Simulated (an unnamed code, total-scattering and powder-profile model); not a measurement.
**CrRh2S4: G(r) from the structure**

Space group C2/m (no. 12), a = 12.2872 Å, b = 3.4880 Å, c = 6.1974 Å, β = 119.41°.

```
site  atom       x  y       z
  4i    Rh  0.2655  0  0.2814
  2a    Cr       0  0       0
  4i     S  0.1290  0  0.4478
  4i     S  0.3697  0  0.0294
```

A made-up structure: cell and coordinates come from a PBE relaxation of a made-up starting structure.

G(r) = 4πr[ρ(r) − ρ₀] is calculated in real space: each pair gives a Gaussian of variance (Ui + Uj)(1 − δ₂/r² + Qbroad²r²) and weight bi bj/⟨b⟩², damped by exp(−(Qdamp r)²/2) and cut at Qmax. Settings: neutron weights, Uiso Rh 0.0104, Cr 0.0114, S 0.0119 Å², Qmax 30 Å⁻¹, Qdamp 0.02 Å⁻¹, Qbroad 0 Å⁻¹, δ₂ 2.5 Å², r up to 12.0 Å.

Q: Where are the maxima of G(r), and which pairs make the first ones?

| maximum (Å) | G (Å⁻²) | heaviest pairs near it |
| --- | --- | --- |
| 2.41 | 4.2 | Rh–S 2.324 to 2.524 Å, 6 per Rh on average; Cr–S 2.428 to 2.434 Å, 6 per Cr on average |
| 3.44 | 2.3 | Rh–Rh 3.397 to 3.488 Å, 4 per Rh on average; S–S 3.357 to 3.488 Å, 7 per S on average; Cr–Cr 3.488 Å, 2 per Cr on average |

Weights bi bj/⟨b⟩² an atom pair: Rh–Rh 2.36, Rh–Cr 1.46, Rh–S 1.14, Cr–Cr 0.90, Cr–S 0.71, S–S 0.55.

Further pairs under 3.3 Å, not among the heaviest above: Rh–Cr 2.845 Å, 1 per Rh; S–S 3.226 Å, 1 per S; S–S 3.283 Å, 1 per S.

Maxima of clear prominence from the shortest distance on, r in Å (G in Å⁻²): 2.41 (4.2), 3.44 (2.3), 4.38 (3.3), 5.60 (1.7), 6.56 (2.6), 7.53 (-0.6), 8.17 (1.0), 9.75 (0.7), 10.79 (5.6).

| r (Å) | G (Å⁻²) |
| --- | --- |
| 0.90 | -0.69 |
| 1.05 | -0.80 |
| 1.20 | -0.91 |
| 1.35 | -1.03 |
| 1.50 | -1.14 |
| 1.65 | -1.25 |
| 1.80 | -1.37 |
| 2.10 | -1.25 |
| 2.25 | 1.31 |
| 2.40 | 4.20 |
| 2.55 | 2.01 |
| 2.70 | -0.78 |
| 2.85 | -1.16 |
| 3.00 | -1.72 |
| 3.15 | -1.43 |
| 3.30 | 0.71 |
| 3.45 | 2.32 |
| 3.60 | 0.75 |
| 3.75 | -0.89 |
| 3.90 | -2.03 |
| 4.05 | -1.45 |
| 4.35 | 3.29 |
| 4.50 | 2.32 |
| 4.65 | -0.01 |
| 4.80 | -1.50 |
| 4.95 | -2.35 |
| 5.10 | -2.97 |
| 5.25 | -2.64 |
| 5.40 | -0.53 |
| 5.55 | 1.51 |
| 5.70 | 1.24 |
| 5.85 | 0.15 |
| 6.00 | 0.05 |
| 6.15 | 0.33 |
| 6.30 | 0.93 |
| 6.60 | 2.52 |
| 6.75 | 1.11 |
| 6.90 | -0.36 |
| 7.05 | -0.51 |
| 7.20 | -1.37 |
| 7.35 | -1.45 |
| 7.50 | -0.59 |
| 7.65 | -0.93 |
| 7.80 | -1.26 |
| 7.95 | -0.52 |
| 8.10 | 0.81 |
| 8.25 | 0.88 |
| 8.40 | 0.68 |
| 8.55 | 0.89 |
| 8.85 | 0.61 |
| 9.00 | 0.72 |
| 9.15 | 0.05 |
| 9.30 | -0.63 |
| 9.45 | -1.26 |
| 9.60 | -0.38 |
| 9.75 | 0.74 |
| 9.90 | -0.48 |
| 10.05 | -2.54 |
| 10.20 | -3.34 |
| 10.35 | -2.71 |
| 10.50 | -0.03 |
| 10.65 | 3.92 |
| 10.80 | 5.62 |
| 11.10 | 0.61 |
| 11.25 | -1.21 |
| 11.40 | -1.72 |
| 11.55 | -2.18 |
| 11.70 | -2.54 |
| 11.85 | -1.31 |
| 12.00 | 0.20 |

Run time: 2.2 min on 4 threads of Arm Neoverse V1, shared host (unnamed code, cell relaxation, PBE, spin-polarised, CrRh2S4, 7 atoms, k-mesh 8×8×5, cutoff 420 eV).

[Logs are printed without paths, hosts, clocks, repeated set-up lines and the standing remarks that a program may print on its own settings, such as how far it seeks lower states.]

[A formula made up here can match a known compound.]
